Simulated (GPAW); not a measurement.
# Work function of NbGe2N4 monolayer at several levels, part 2 of 3

Aim: the work function of both faces of NbGe2N4 monolayer, and its spread over functionals and bases.

GPAW 26.7.0; GPAW, PAW setups; layer in a repeated cell with vacuum, relaxation of atoms and in-plane cell (the session's first sound run).

So far, upper work function (eV): step 3 (the slab's potential, PBE, GPAW) 5.66; step 4 (LDA) 6.25.

## (5) Self-consistent run: xc = "vdW-DF2"

Level of this step: GPAW, PAW setups; slab in vacuum (GPAW).

The same geometry under vdW-DF2, to see how far the functional moves the levels against the vacuum (the van der Waals functionals take revPBE setups).

The input, run.py:

```python
import json
import numpy as np
from ase import Atoms
from gpaw import GPAW, PW

slab = Atoms(
    ['N', 'Ge', 'N', 'Nb', 'N', 'Ge', 'N'],
    positions=[
        [-0.00000, -0.00000, 9.00000],
        [0.00000, 1.75696, 9.64354],
        [0.00000, 1.75696, 11.53333],
        [0.00000, 0.00000, 12.75732],
        [0.00000, 1.75696, 13.98132],
        [0.00000, 1.75696, 15.87110],
        [-0.00000, -0.00000, 16.51465]],
    cell=[[3.04315, 0.0, 0.0], [-1.52157, 2.63544, 0.0], [0.0, 0.0, 25.5146]],
    pbc=[True, True, False],
    magmoms=[0.0, 0.0, 0.0, 1.0, 0.0, 0.0, 0.0])

slab.calc = GPAW(mode=PW(500), xc='vdW-DF2', kpts={'size': (12, 12, 1), 'gamma': True},
                 occupations={'name': 'fermi-dirac', 'width': 0.05}, nbands='200%',
                 convergence={'density': 1e-05}, maxiter=200,
                 poissonsolver={'dipolelayer': 'xy'},
                 symmetry={'tolerance': 1e-3}, txt='slab.txt')
result = {}
energy = slab.get_potential_energy()
fermi = slab.calc.get_fermi_level()
v = slab.calc.get_electrostatic_potential().mean((0, 1)) - fermi
n = slab.calc.get_pseudo_density().mean((0, 1))
L = slab.cell[2, 2]
z = np.arange(len(v)) * L / len(v)
low, high = slab.positions[:, 2].min(), slab.positions[:, 2].max()
below, above = np.interp([low - 6.8, high + 6.8], z, v)
slopes = [np.interp(x, z, np.gradient(v, z)) for x in (low - 6.8, high + 6.8)]
eps = np.array([[slab.calc.get_eigenvalues(k, s) for k in range(len(slab.calc.get_ibz_k_points()))]
                for s in range(slab.calc.get_number_of_spins())]) - fermi
top, bottom = eps[eps < 0].max(), eps[eps > 0].min()
dipole = slab.get_dipole_moment()[2]
print(f'energy {energy:.4f} eV, Fermi level {fermi:.4f} eV, dipole {dipole:.5f} e A')
print(f'potential 6.8 A off the faces, from the Fermi level: lower {below:.4f} eV, upper {above:.4f} eV')
print(f'slope of the potential there: lower {slopes[0]:.5f}, upper {slopes[1]:.5f} eV/A')
print(f'nearest levels on the mesh: {top:.4f} and {bottom:.4f} eV')
print('magnetic moment', round(slab.get_magnetic_moment(), 3))
result.update(energy=energy, fermi=fermi, dipole=dipole, below=below, above=above, slopes=slopes, edges=[top, bottom],
              z=z.tolist(), v=v.tolist(), n=n.tolist(), positions=slab.positions.tolist(),
              forces=slab.get_forces(apply_constraint=False).tolist(), moments=slab.get_magnetic_moments().tolist())
json.dump(result, open('result.json', 'w'))
```

The run is started by

```console
OMP_NUM_THREADS=1 OPENBLAS_NUM_THREADS=1 python run.py
```

Log:

```text
energy -291.5590 eV, Fermi level -0.0873 eV, dipole 0.00251 e A
potential 6.8 A off the faces, from the Fermi level: lower 6.1143 eV, upper 6.0939 eV
slope of the potential there: lower -0.00087, upper 0.00087 eV/A
nearest levels on the mesh: -0.1458 and 0.0182 eV
magnetic moment 0.764
```

The job ended after 3.2 min (1 thread of Arm Neoverse V1, shared host; peak memory 0.57 GiB).

Numbers from this step:

- dipole along the normal: 0.002509 e·Å
- levels nearest the Fermi level on the mesh: -0.1458, 0.01818 eV from the Fermi level
- upper work function: 6.094 eV
- lower work function: 6.114 eV
- site moments: 0.003389, 0.005546, 0.001220, 0.4869, 0.001220, 0.005546, 0.003389 μB
- sum of the site moments: 0.5072 μB

The electrostatic potential energy of an electron (without an applied field's), less the Fermi level, planar mean oscillates, so the rows of the table below give means over windows of 1.04 Å about each position, cut where the curve ends. Its maxima inside the range that stand out by 2 % of the span (Å: eV): 10.9: 0.522, 11.9: -8.02, 13.6: -8.02, 14.6: 0.513. Its minima: 9.6: -22.4, 11.5: -11.7, 12.8: -25.6, 14.0: -11.7, 15.9: -22.4.

The electrostatic potential energy of an electron (without an applied field's), less the Fermi level, planar mean by z; means over each step:

```
z (Å)  electrostatic potential energy of an electron (without an applied field's), less the Fermi level, planar mean (eV)
 0.52                                                                                                                6.11
 1.56                                                                                                                6.11
 2.60                                                                                                                6.11
 3.64                                                                                                                6.11
 4.68                                                                                                                6.11
 5.72                                                                                                                6.11
 6.76                                                                                                                6.06
 7.80                                                                                                                5.02
 8.84                                                                                                               -10.9
 9.88                                                                                                               -15.5
10.92                                                                                                               -2.17
11.96                                                                                                               -11.6
13.00                                                                                                               -19.1
14.04                                                                                                               -7.12
15.08                                                                                                               -4.70
16.12                                                                                                               -19.9
17.16                                                                                                              -0.227
18.20                                                                                                                5.85
19.24                                                                                                                6.08
20.28                                                                                                                6.09
21.32                                                                                                                6.09
22.36                                                                                                                6.09
23.40                                                                                                                6.09
24.44                                                                                                                6.09
```

The upper face's work function is 6.094 eV, against 5.659 eV in the first plane-wave PBE run at this geometry.

## (6) OptPBE vdW: xc = "optPBE-vdW"

The same geometry under optPBE-vdW, to see how far the functional moves the levels against the vacuum (the van der Waals functionals take revPBE setups).

run.py, as its differences from that of step 5:

```diff
@@ -19,3 +19,3 @@
 
-slab.calc = GPAW(mode=PW(500), xc='vdW-DF2', kpts={'size': (12, 12, 1), 'gamma': True},
+slab.calc = GPAW(mode=PW(500), xc='optPBE-vdW', kpts={'size': (12, 12, 1), 'gamma': True},
                  occupations={'name': 'fermi-dirac', 'width': 0.05}, nbands='200%',
```

Log:

```text
energy -96.3023 eV, Fermi level -0.0328 eV, dipole 0.00251 e A
potential 6.8 A off the faces, from the Fermi level: lower 5.9510 eV, upper 5.9306 eV
slope of the potential there: lower -0.00086, upper 0.00086 eV/A
nearest levels on the mesh: -0.0444 and 0.0114 eV
magnetic moment 0.728
```

Wall time 3.1 min (1 thread); peak memory 0.57 GiB.

This step gave:

```
levels nearest the Fermi level on the mesh : -0.04435, 0.01144 eV from the Fermi level
upper work function                        : 5.931 eV
lower work function                        : 5.951 eV
site moments                               : 0.002766, 0.005296, -0.001416, 0.4660, -0.001416, 0.005296, 0.002766 μB
sum of the site moments                    : 0.4793 μB
```

The electrostatic potential energy of an electron (without an applied field's), less the Fermi level, planar mean oscillates, so the rows of the table below give means over windows of 1.04 Å about each position, cut where the curve ends. Its maxima inside the range that stand out by 2 % of the span (Å: eV): 10.9: 0.760, 11.9: -7.85, 13.6: -7.85, 14.6: 0.751. Its minima: 9.5: -22.4, 11.5: -11.6, 12.8: -25.2, 14.0: -11.6, 16.0: -22.4.

Electrostatic potential energy of an electron (without an applied field's), less the Fermi level, planar mean against z; means over each step:

```
z (Å)  electrostatic potential energy of an electron (without an applied field's), less the Fermi level, planar mean (eV)
 0.52                                                                                                                5.95
 1.56                                                                                                                5.95
 2.60                                                                                                                5.95
 3.64                                                                                                                5.95
 4.68                                                                                                                5.95
 5.72                                                                                                                5.94
 6.76                                                                                                                5.90
 7.80                                                                                                                4.89
 8.84                                                                                                               -11.0
 9.88                                                                                                               -15.4
10.92                                                                                                               -1.96
11.96                                                                                                               -11.4
13.00                                                                                                               -18.7
14.04                                                                                                               -6.97
15.08                                                                                                               -4.47
16.12                                                                                                               -19.9
17.16                                                                                                              -0.308
18.20                                                                                                                5.70
19.24                                                                                                                5.91
20.28                                                                                                                5.93
21.32                                                                                                                5.93
22.36                                                                                                                5.93
23.40                                                                                                                5.93
24.44                                                                                                                5.93
```

The upper face's work function is 5.931 eV, against 5.659 eV in the first plane-wave PBE run at this geometry.

## (7) Self-consistent run: xc = "revPBE"

The same geometry under revPBE, to see how far the functional moves the levels against the vacuum.

run.py, as its differences from that of step 6:

```diff
@@ -19,3 +19,3 @@
 
-slab.calc = GPAW(mode=PW(500), xc='optPBE-vdW', kpts={'size': (12, 12, 1), 'gamma': True},
+slab.calc = GPAW(mode=PW(500), xc='revPBE', kpts={'size': (12, 12, 1), 'gamma': True},
                  occupations={'name': 'fermi-dirac', 'width': 0.05}, nbands='200%',
```

Log:

```text
energy -50.3543 eV, Fermi level 0.3153 eV, dipole 0.00251 e A
potential 6.8 A off the faces, from the Fermi level: lower 5.5051 eV, upper 5.4847 eV
slope of the potential there: lower -0.00084, upper 0.00084 eV/A
nearest levels on the mesh: -0.1132 and 0.0223 eV
magnetic moment 0.752
```

Run time: 2.9 min. Hardware: 1 thread; peak memory 0.38 GiB.

Numbers from this step:

```yaml
dipole_along_the_normal: 0.002510 e·Å
levels_nearest_the_fermi_level_on_the_mesh: -0.1132, 0.02227 eV from the Fermi level
upper_work_function: 5.485 eV
lower_work_function: 5.505 eV
site_moments: 0.002823, 0.005634, -0.003224, 0.4828, -0.003224, 0.005634, 0.002823 μB
sum_of_the_site_moments: 0.4933 μB
```

The electrostatic potential energy of an electron (without an applied field's), less the Fermi level, planar mean oscillates, so the rows of the table below give means over windows of 1.04 Å about each position, cut where the curve ends. Its maxima inside the range that stand out by 2 % of the span (Å: eV): 10.9: 0.620, 11.9: -8.01, 13.6: -8.01, 14.6: 0.611. Its minima: 9.5: -22.6, 11.5: -11.8, 12.8: -25.3, 14.0: -11.8, 16.0: -22.6.

Table of electrostatic potential energy of an electron (without an applied field's), less the Fermi level, planar mean by z; means over each step:

z (Å), electrostatic potential energy of an electron (without an applied field's), less the Fermi level, planar mean (eV) and a bar from the least value:
```
     0.52        5.5 ##############################
     1.56        5.5 ##############################
     2.60        5.5 ##############################
     3.64        5.5 ##############################
     4.68        5.5 ##############################
     5.72        5.5 ##############################
     6.76        5.5 ##############################
     7.80        4.5 #############################
     8.84      -11.2 ##########
     9.88      -15.6 #####
    10.92       -2.1 #####################
    11.96      -11.6 ##########
    13.00      -18.9 #
    14.04       -7.2 ###############
    15.08       -4.6 ##################
    16.12      -20.1 
    17.16       -0.6 #######################
    18.20        5.3 ##############################
    19.24        5.5 ##############################
    20.28        5.5 ##############################
    21.32        5.5 ##############################
    22.36        5.5 ##############################
    23.40        5.5 ##############################
    24.44        5.5 ##############################
```

The upper face's work function is 5.485 eV, against 5.659 eV in the first plane-wave PBE run at this geometry.

## (8) Self-consistent run: xc = "RPBE"

The same geometry under RPBE, to see how far the functional moves the levels against the vacuum.

run.py, as its differences from that of step 7:

```diff
@@ -19,3 +19,3 @@
 
-slab.calc = GPAW(mode=PW(500), xc='revPBE', kpts={'size': (12, 12, 1), 'gamma': True},
+slab.calc = GPAW(mode=PW(500), xc='RPBE', kpts={'size': (12, 12, 1), 'gamma': True},
                  occupations={'name': 'fermi-dirac', 'width': 0.05}, nbands='200%',
```

Log:

```text
energy -49.8980 eV, Fermi level 0.3479 eV, dipole 0.00251 e A
potential 6.8 A off the faces, from the Fermi level: lower 5.4815 eV, upper 5.4612 eV
slope of the potential there: lower -0.00084, upper 0.00084 eV/A
nearest levels on the mesh: -0.1391 and 0.0249 eV
magnetic moment 0.763
```

The job ended after 3 min (1 thread; peak memory 0.39 GiB).

This step gave:

* dipole along the normal: 0.002508 e·Å
* levels nearest the Fermi level on the mesh: -0.1391, 0.02489 eV from the Fermi level
* upper work function: 5.461 eV
* lower work function: 5.482 eV
* site moments: 0.002878, 0.005775, -0.003858, 0.4912, -0.003858, 0.005775, 0.002878 μB
* sum of the site moments: 0.5008 μB

The upper face's work function is 5.461 eV, against 5.659 eV in the first plane-wave PBE run at this geometry.

## (9) Real-space grid: mode = "fd"

A real-space grid is a second complete basis, so it checks the plane-wave result.

run.py, as its differences from that of step 8:

```diff
@@ -3,3 +3,3 @@
 from ase import Atoms
-from gpaw import GPAW, PW
+from gpaw import GPAW
 
@@ -19,3 +19,3 @@
 
-slab.calc = GPAW(mode=PW(500), xc='RPBE', kpts={'size': (12, 12, 1), 'gamma': True},
+slab.calc = GPAW(mode='fd', h=0.18, xc='PBE', kpts={'size': (12, 12, 1), 'gamma': True},
                  occupations={'name': 'fermi-dirac', 'width': 0.05}, nbands='200%',
```

Log:

```text
energy -55.3104 eV, Fermi level -5.7028 eV, dipole 0.00092 e A
potential 6.8 A off the faces, from the Fermi level: lower 5.7130 eV, upper 5.6926 eV
slope of the potential there: lower -0.00000, upper 0.00000 eV/A
nearest levels on the mesh: -0.0649 and 0.0173 eV
magnetic moment 0.736
```

The job ended after 9.4 min (1 thread; peak memory 1.3 GiB).

Numbers from this step:

```yaml
dipole_along_the_normal: 9.19e-4 e·Å
levels_nearest_the_fermi_level_on_the_mesh: -0.06495, 0.01732 eV from the Fermi level
upper_work_function: 5.693 eV
lower_work_function: 5.713 eV
site_moments: 0.002897, 0.005332, -0.001687, 0.4678, -0.001687, 0.005332, 0.002897 μB
sum_of_the_site_moments: 0.4809 μB
```

The electrostatic potential energy of an electron (without an applied field's), less the Fermi level, planar mean oscillates, so the rows of the table below give means over windows of 1.09 Å about each position, cut where the curve ends. Its maxima inside the range that stand out by 2 % of the span (Å: eV): 10.8: 0.789, 11.9: -7.86, 13.6: -7.87, 14.7: 0.780. Its minima: 9.6: -22.5, 11.6: -11.7, 12.8: -25.2, 13.9: -11.7, 15.9: -22.5.

Table of electrostatic potential energy of an electron (without an applied field's), less the Fermi level, planar mean by z; means over each step:

```csv
z (Å),"electrostatic potential energy of an electron (without an applied field's), less the Fermi level, planar mean (eV)"
0.55,5.71
1.64,5.71
2.73,5.71
3.82,5.71
4.91,5.71
6.00,5.71
7.09,5.62
8.18,2.11
9.27,-18.8
10.36,-6.01
11.45,-6.60
12.54,-18.7
13.63,-10.9
14.72,-1.77
15.81,-17.7
16.90,-6.16
17.99,5.27
19.08,5.68
20.17,5.69
21.26,5.69
22.35,5.69
23.44,5.69
24.53,5.69
```

The upper face's work function is 5.693 eV, against 5.659 eV in the first plane-wave PBE run at this geometry.

(Continued in part 3 of 3.)

[Logs are printed without paths, hosts, clocks, repeated set-up lines and the standing remarks that a program may print on its own settings, such as how far it seeks lower states.]

[Hosts, paths, dates, database ids (printed as entryN), source tags and the programs' standing remarks are cut or masked in the printed files.]
